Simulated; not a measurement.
## 5-layer 1T-MgF2 (AA) in a perpendicular field

What dipole does a perpendicular field induce in the 5-layer 1T-MgF2 (AA), and does the gap follow? A positive field points along +c.

Calculated with an electronic-structure code; plane-wave DFT, LDA, built-in PAW.

Most raw output is cut from this account.

### 1. Set-up

The cell holds 15 atoms: 10 F and 5 Mg. Its edges and angles: a = 3.100 Å, b = 3.100 Å, c = 70.444 Å, α = 90.0°, β = 90.0°, γ = 120.0°. Regions: layer 1: 1T-MgF2, 3 atoms (2 F and 1 Mg); layer 2: 1T-MgF2, 3 atoms (2 F and 1 Mg); layer 3: 1T-MgF2, 3 atoms (2 F and 1 Mg); layer 4: 1T-MgF2, 3 atoms (2 F and 1 Mg); layer 5: 1T-MgF2, 3 atoms (2 F and 1 Mg). Vacuum lies along c.

As a file:

```cif
data_structure
_symmetry_space_group_name_H-M 'P 1'
_symmetry_Int_Tables_number 1
_cell_length_a 3.1000
_cell_length_b 3.1000
_cell_length_c 70.4443
_cell_angle_alpha 90.000
_cell_angle_beta 90.000
_cell_angle_gamma 120.000
_cell_volume 586.27
loop_
_atom_site_label
_atom_site_type_symbol
_atom_site_fract_x
_atom_site_fract_y
_atom_site_fract_z
_atom_site_occupancy
F1 F 0.66667 0.33333 0.35986 1
Mg2 Mg 0.00000 0.00000 0.37256 1
F3 F 0.33333 0.66667 0.38525 1
F4 F 0.66667 0.33333 0.42358 1
Mg5 Mg 0.00000 0.00000 0.43628 1
F6 F 0.33333 0.66667 0.44897 1
F7 F 0.66667 0.33333 0.48730 1
Mg8 Mg 0.00000 0.00000 0.50000 1
F9 F 0.33333 0.66667 0.51270 1
F10 F 0.66667 0.33333 0.55103 1
Mg11 Mg 0.00000 0.00000 0.56372 1
F12 F 0.33333 0.66667 0.57642 1
F13 F 0.66667 0.33333 0.61475 1
Mg14 Mg 0.00000 0.00000 0.62744 1
F15 F 0.33333 0.66667 0.64014 1
```

### 2. Relaxation

The starting cell is a guess, so the in-plane lattice and the atoms are relaxed first, with the slab cut off from its images along the normal.

input.yaml

```yaml
crystal:
  lattice:
    - [3.1, 0.0, 0.0]
    - [-1.55, 2.6846787517, 0.0]
    - [0.0, 0.0, 70.4442719131]
  atoms:
    - { symbol: F, position: [0.6666666667, 0.3333333333, 0.3598589255] }
    - { symbol: Mg, position: [0.0, 0.0, 0.3725558726] }
    - { symbol: F, position: [0.3333333333, 0.6666666667, 0.3852528196] }
    - { symbol: F, position: [0.6666666667, 0.3333333333, 0.4235809892] }
    - { symbol: Mg, position: [0.0, 0.0, 0.4362779363] }
    - { symbol: F, position: [0.3333333333, 0.6666666667, 0.4489748833] }
    - { symbol: F, position: [0.6666666667, 0.3333333333, 0.4873030529] }
    - { symbol: Mg, position: [0.0, 0.0, 0.5] }
    - { symbol: F, position: [0.3333333333, 0.6666666667, 0.5126969471] }
    - { symbol: F, position: [0.6666666667, 0.3333333333, 0.5510251167] }
    - { symbol: Mg, position: [0.0, 0.0, 0.5637220637] }
    - { symbol: F, position: [0.3333333333, 0.6666666667, 0.5764190108] }
    - { symbol: F, position: [0.6666666667, 0.3333333333, 0.6147471804] }
    - { symbol: Mg, position: [0.0, 0.0, 0.6274441274] }
    - { symbol: F, position: [0.3333333333, 0.6666666667, 0.6401410745] }
  periodic: [true, true, false]
kpoints:
  mp_grid: { grid: [12, 12, 1] }
hamiltonian:
  xc: lda
scf:
  occupations: { method: fermi_dirac, width: 0.05 }
  convergence: { dr2_threshold: 1.0e-09 }
relax:
  f_tol: 0.004
  max_steps: 90
  cell: {}
output:
  write_potential: true
  write_density: true
  volumetric_format: npy
```

On the command line:

```sh
dft run input.yaml --threads 4 --pin off --max-ram 12288MiB --backend cpu --events-out ev --progress --plain --runs-dir out
```

The job ended after 3.1 min (4 threads of Arm Neoverse V1, shared host; peak memory 1.5 GiB).

Step by step:

```
step  energy less that of the first step (eV)  largest force component (eV/Å)  volume (Å³)
   1                                   0.0000                          0.0368       586.27
   2                                  -0.1237                          0.1093       573.17
   3                                  -0.1916                          0.0277       559.17
   4                                  -0.1953                          0.0183       559.68
   5                                  -0.1950                          0.0292       561.48
   6                                  -0.1939                          0.0028       562.29
   7                                  -0.1943                          0.0006       562.08
  8*                                  -0.1620                          0.0008       562.08
   9                                  -0.1671                          0.0015       559.78
  10                                  -0.1671                          0.0008       559.80
 11*                                  -0.1632                          0.0008       559.80
  12                                  -0.1635                          0.0001       559.65
 13*                                  -0.1632                          0.0001       559.65
```

Relaxation steps marked * repeat the geometry before them on a plane-wave basis chosen anew for their cell, so energy and pressure can jump there.

The run keeps the 12 symmetry operations that it works with, so distortions that break them were not tested.

```
cell as run  before  after  change
      a (Å)   3.100  3.029  -2.3 %
      b (Å)   3.100  3.029  -2.3 %
```

The atoms that moved most (Å, along periodic axes as changes of fractional coordinates times the final cell, across vacuum about the mean position):

```
atom     dx     dy      dz  length
 F13  0.000  0.000  -0.565   0.565
  F3  0.000  0.000   0.565   0.565
Mg14  0.000  0.000  -0.537   0.537
 Mg2  0.000  0.000   0.537   0.537
 F15  0.000  0.000  -0.510   0.510
  F1  0.000  0.000   0.510   0.510
 F10  0.000  0.000  -0.295   0.295
  F6  0.000  0.000   0.295   0.295
```

Numbers from this step:

* gap on the k-mesh: 6.961 eV

The lattice constant a goes from 3.100 to 3.029 Å.

### 3. Single point, field 0, start network

A sawtooth potential applies the field, turning back in the middle of the vacuum. With the dipole correction the typed value is the field outside the slab. The induced dipole is small, so the SCF threshold is tight.

The cell differs from the one that the last finished run ended in (c 70.444 → 36.725 Å).

input.yaml

```yaml
crystal:
  lattice:
    - [3.0287851106, 0.0, 0.0]
    - [-1.5143925553, 2.6230048484, 0.0]
    - [0.0, 0.0, 36.7250244442]
  atoms:
    - { symbol: F, position: [0.6666666667, 0.3333333333, 0.2450645067] }
    - { symbol: Mg, position: [0.0, 0.0, 0.2701622254] }
    - { symbol: F, position: [0.3333333333, 0.6666666667, 0.2952745188] }
    - { symbol: F, position: [0.6666666667, 0.3333333333, 0.3599280275] }
    - { symbol: Mg, position: [0.0, 0.0, 0.3850425014] }
    - { symbol: F, position: [0.3333333333, 0.6666666667, 0.4101566262] }
    - { symbol: F, position: [0.6666666667, 0.3333333333, 0.4748860956] }
    - { symbol: Mg, position: [0.0, 0.0, 0.5] }
    - { symbol: F, position: [0.3333333333, 0.6666666667, 0.5251139044] }
    - { symbol: F, position: [0.6666666667, 0.3333333333, 0.5898433738] }
    - { symbol: Mg, position: [0.0, 0.0, 0.6149574986] }
    - { symbol: F, position: [0.3333333333, 0.6666666667, 0.6400719725] }
    - { symbol: F, position: [0.6666666667, 0.3333333333, 0.7047254812] }
    - { symbol: Mg, position: [0.0, 0.0, 0.7298377746] }
    - { symbol: F, position: [0.3333333333, 0.6666666667, 0.7549354933] }
kpoints:
  mp_grid: { grid: [18, 18, 1] }
  band_path:
    path: [[0, 0, 0], [0.5, 0, 0], [0.33333333, 0.33333333, 0], [0, 0, 0]]
    npoints: 16
hamiltonian:
  xc: lda
scf:
  occupations: { method: fermi_dirac, width: 0.05 }
  convergence: { dr2_threshold: 1.0e-10 }
efield:
  axis: 3
  dipole_correction: true
  ramp_position: 0.97
  ramp_width: 0.06
  amplitude: 0
output:
  dos: { projected: true, e_range: [-6, 5] }
  bader: true
  write_potential: true
  write_density: true
  volumetric_format: npy
  elf: true
```

The job ended after 67 s (4 threads; peak memory 1.3 GiB).

This step gave:

- gap on the k-mesh: 6.958 eV
- dipole along the normal: 5.38e-8 e·Å
- gap along the path: 6.958 eV
- smallest direct gap along the path: 6.977 eV
- ionisation energy, upper face: 9.836 eV
- electron affinity, upper face: 2.878 eV
- gap, the smaller of path and mesh: 6.958 eV

Running mean over a fixed 2.8 Å (it still follows the layers) of the planar mean; the ramp of the sawtooth is left out. Table of electron's electrostatic potential energy less the Fermi level by z:

```
z (Å)  electron's electrostatic potential energy less the Fermi level (eV)
    4                                                                 6.27
    5                                                                 6.26
    6                                                                 6.26
    7                                                                 6.04
    8                                                                 2.43
    9                                                                -3.46
   10                                                                -6.74
   11                                                                -2.67
   12                                                                0.515
   13                                                                -2.33
   14                                                                -6.62
   15                                                                -3.80
   16                                                                0.406
   17                                                                -1.13
   18                                                                -6.00
   19                                                                -4.86
   20                                                              -0.0165
   21                                                               -0.169
   22                                                                -5.10
   23                                                                -5.80
   24                                                               -0.876
   25                                                                0.316
   26                                                                -4.08
   27                                                                -6.52
   28                                                                -1.91
   29                                                                 3.78
   30                                                                 6.19
   31                                                                 6.26
   32                                                                 6.26
   33                                                                 6.27
```

The density of states has structure finer than the step of the table below, so its rows give means over 0.5 eV, whole bins alone (the curve runs from -6 to 5 eV). Peaks (eV: height): -4.73: 25.3, -4.59: 34.5, -4.48: 44.5, -4.04: 33.3, -3.90: 33.6, -3.79: 24.5, -3.68: 19.0.

The density of states by energy, zero at the Fermi level of the run, which the smearing sets inside the gap; means over each step:

energy (eV), density of states (states/eV a cell) and a bar:
```
     -5.5       14.5 ###############
     -5.0       14.5 ###############
     -4.5       28.5 ##############################
     -4.0       19.7 #####################
     -3.5        2.8 ###
     -3.0        0.0 
     -2.5        0.0 
     -2.0        0.0 
     -1.5        0.0 
     -1.0        0.0 
     -0.5        0.0 
      0.0        0.0 
      0.5        0.0 
      1.0        0.0 
      1.5        0.0 
      2.0        0.0 
      2.5        0.0 
      3.0        0.0 
      3.5        0.2 
      4.0        0.5 #
      4.5        0.8 #
```

Projected DOS per atom over height of the atomic layer and energy from the Fermi level. Layers: F Mg F F Mg F F Mg F F Mg F F Mg F from below.

Ten even steps from '_' (0.00 states/eV) to '@' (2.51 states/eV), each cell a mean:
```
______________________________
______________________________
______________________________
______________________________
______________________________
______________________________
______________________________
______________________________
______________________________
______________________________
______________________________
______________________________
______________________________
______________________________
______________________________
______________________________
______________________________
==__++++__++++__++++__++++__==
@@__@@@@__@@@@__@@@@__@@@@__@@
%%__%%%%__%%%%__%%%%__%%%%__%%
++__++++__++++__++++__++++__++
==__====__====__====__====__==
```
Columns: height of the atomic layer (Å) from 9 to 27.7 (not evenly spaced); rows upwards: energy from the Fermi level (eV) from -5.96 to 4.93.

The electronic bands at the labelled points (eV, zero at the Fermi level of the run, which the smearing sets inside the gap):

```
  point  band 57  band 58  band 59  band 60  band 61  band 62  band 63  band 64
      Γ    -4.22    -4.08    -3.79    -3.59     3.39     3.63     4.03     4.54
halfway    -3.90    -3.79    -3.71    -3.66     5.39     5.56     5.82     6.17
      M    -4.12    -4.11    -4.03    -4.03     8.59     8.59     8.61     8.62
halfway    -4.06    -4.03    -3.96    -3.96     8.86     8.91     8.99     9.07
      K    -4.02    -4.02    -3.93    -3.93     9.15     9.25     9.42     9.60
halfway    -3.86    -3.79    -3.74    -3.73     5.94     6.08     6.32     6.64
      Γ    -4.22    -4.08    -3.79    -3.59     3.39     3.63     4.03     4.54
```

Electrostatic potential energy in the ca plane at fractional y = 0.000, with atoms of Mg within 0.2 Å of it. With pseudopotentials it is smooth inside the atoms' cores, unlike the true potential.

Ten even steps from '0' (-52 eV) to '9' (7 eV), each cell a mean:
```
99999999999999999999872004899999850016899999
99999999999999999999986457899999975468999999
99999999999999999999998888999999988889999999
99999999999999999999999999999999999999999999
99999999999999999999999889999999998889999999
99999999999999999999988778999999987778999999
99999999999999999999974126899999863137899999
99999999999999999999871003899999840006899999
```
Columns run along c (16.0 Å, from fractional 0.04 to 0.48 of the cell; values clipped at the 3rd and 97th percentile), rows up along a (3.0 Å). Atoms in or near the plane, at fractional coordinates: Mg at (0.27, 0.00), Mg at (0.39, 0.00).

ELF in the ca plane at fractional y = 0.000, with atoms of Mg within 0.2 Å of it. It is the smooth field of the valence electrons, not physical close to the nuclei.

Ten even steps from '0' (0.00) to '9' (0.64), each cell a mean:
```
00000000000000000000005553000000026551000000
00000000000000000001211321220001202311210002
00000000000000000025773015761015751026740026
00000000000000000137995138982027983149961048
00000000000000000136995127972016983148951038
00000000000000000013541002541003520013530014
00000000000000000000003551000000014540000000
00000000000000000000016354000000035352000000
```
Columns run along c (16.0 Å, from fractional 0.04 to 0.48 of the cell), rows up along a (3.0 Å). Atoms in or near the plane, at fractional coordinates: Mg at (0.27, 0.00), Mg at (0.39, 0.00).

Valence density in the ca plane at fractional y = 0.000, with atoms of Mg within 0.2 Å of it. It is the smooth field of the valence electrons, not physical close to the nuclei.

Ten steps, logarithmic in the rise over the least value, from '0' (0 e/Å³) to '9' (24 e/Å³), each cell a mean:
```
00000000000000000000016883000000027861000000
00000000000000000000012331000000012321000000
00000000000000000000111111110000111111100001
00000000000000000001121111210001221112110001
00000000000000000000111111110001111111110001
00000000000000000000111111100000111111100000
00000000000000000000004652000000015641000000
00000000000000000000017994000000038972000000
```
Columns run along c (16.0 Å, from fractional 0.04 to 0.48 of the cell), rows up along a (3.0 Å). Atoms in or near the plane, at fractional coordinates: Mg at (0.27, 0.00), Mg at (0.39, 0.00).

The gap is 6.96 eV, with the valence edge 9.84 eV and the conduction edge 2.88 eV under the upper vacuum level.

### 4. Atoms held, field 0.05 V/Å

input.yaml, as its differences from that of step 3:

```diff
@@ -36,6 +36,4 @@
   ramp_width: 0.06
-  amplitude: 0
+  amplitude: 0.05
 output:
-  dos: { projected: true, e_range: [-6, 5] }
-  bader: true
   write_potential: true
@@ -43,2 +41 @@
   volumetric_format: npy
-  elf: true
```

It took 51 s on 4 threads; peak memory 1.2 GiB; 3.4 min of CPU time.

The dipole is 0.0222 e·Å, and the gap 6.818 eV.

### 5. Atoms held, field -0.05 V/Å

input.yaml, as its differences from that of step 4:

```diff
@@ -36,3 +36,3 @@
   ramp_width: 0.06
-  amplitude: 0.05
+  amplitude: -0.05
 output:
```

The job ended after 52 s (4 threads; peak memory 1.2 GiB).

The dipole is -0.0222 e·Å, and the gap 6.818 eV.

### 6. Atoms held, field 0.1 V/Å

input.yaml, as its differences from that of step 5:

```diff
@@ -34,5 +34,5 @@
   dipole_correction: true
-  ramp_position: 0.97
-  ramp_width: 0.06
-  amplitude: -0.05
+  ramp_position: 0.9529
+  ramp_width: 0.0942
+  amplitude: 0.1
 output:
```

Wall time 52 s (4 threads); peak memory 1.2 GiB; 3.4 min of CPU time.

The dipole is 0.0444 e·Å, and the gap 6.516 eV.

### 7. Atoms held, field 0.2 V/Å

input.yaml, as its differences from that of step 6:

```diff
@@ -36,3 +36,3 @@
   ramp_width: 0.0942
-  amplitude: 0.1
+  amplitude: 0.2
 output:
```

The job ended after 55 s (4 threads; peak memory 1.2 GiB).

The dipole is 0.0889 e·Å, and the gap 5.750 eV.

### 8. Single point, field 0.3 V/Å

input.yaml, as its differences from that of step 7:

```diff
@@ -34,6 +34,8 @@
   dipole_correction: true
-  ramp_position: 0.9529
-  ramp_width: 0.0942
-  amplitude: 0.2
+  ramp_position: 0.9509
+  ramp_width: 0.0981
+  amplitude: 0.3
 output:
+  dos: { projected: true, e_range: [-6, 5] }
+  bader: true
   write_potential: true
@@ -41 +43,2 @@
   volumetric_format: npy
+  elf: true
```

Elapsed: 75 s, on 4 threads; peak memory 1.3 GiB; 4.9 min of CPU time.

The dipole is 0.133 e·Å, and the gap 4.895 eV.

(Part 1 of 2 ends here.)

[Logs are printed without paths, hosts, clocks, repeated set-up lines and the standing remarks that a program may print on its own settings, such as how far it seeks lower states.]

[Hosts, paths, dates, database ids (printed as entryN), source tags and the programs' standing remarks are cut or masked in the printed files.]

[Maps of the electrostatic potential energy from the program leave out the sawtooth potential of an applied field or a dipole correction, so their vacuum need not be flat; planar profiles and work functions include it.]
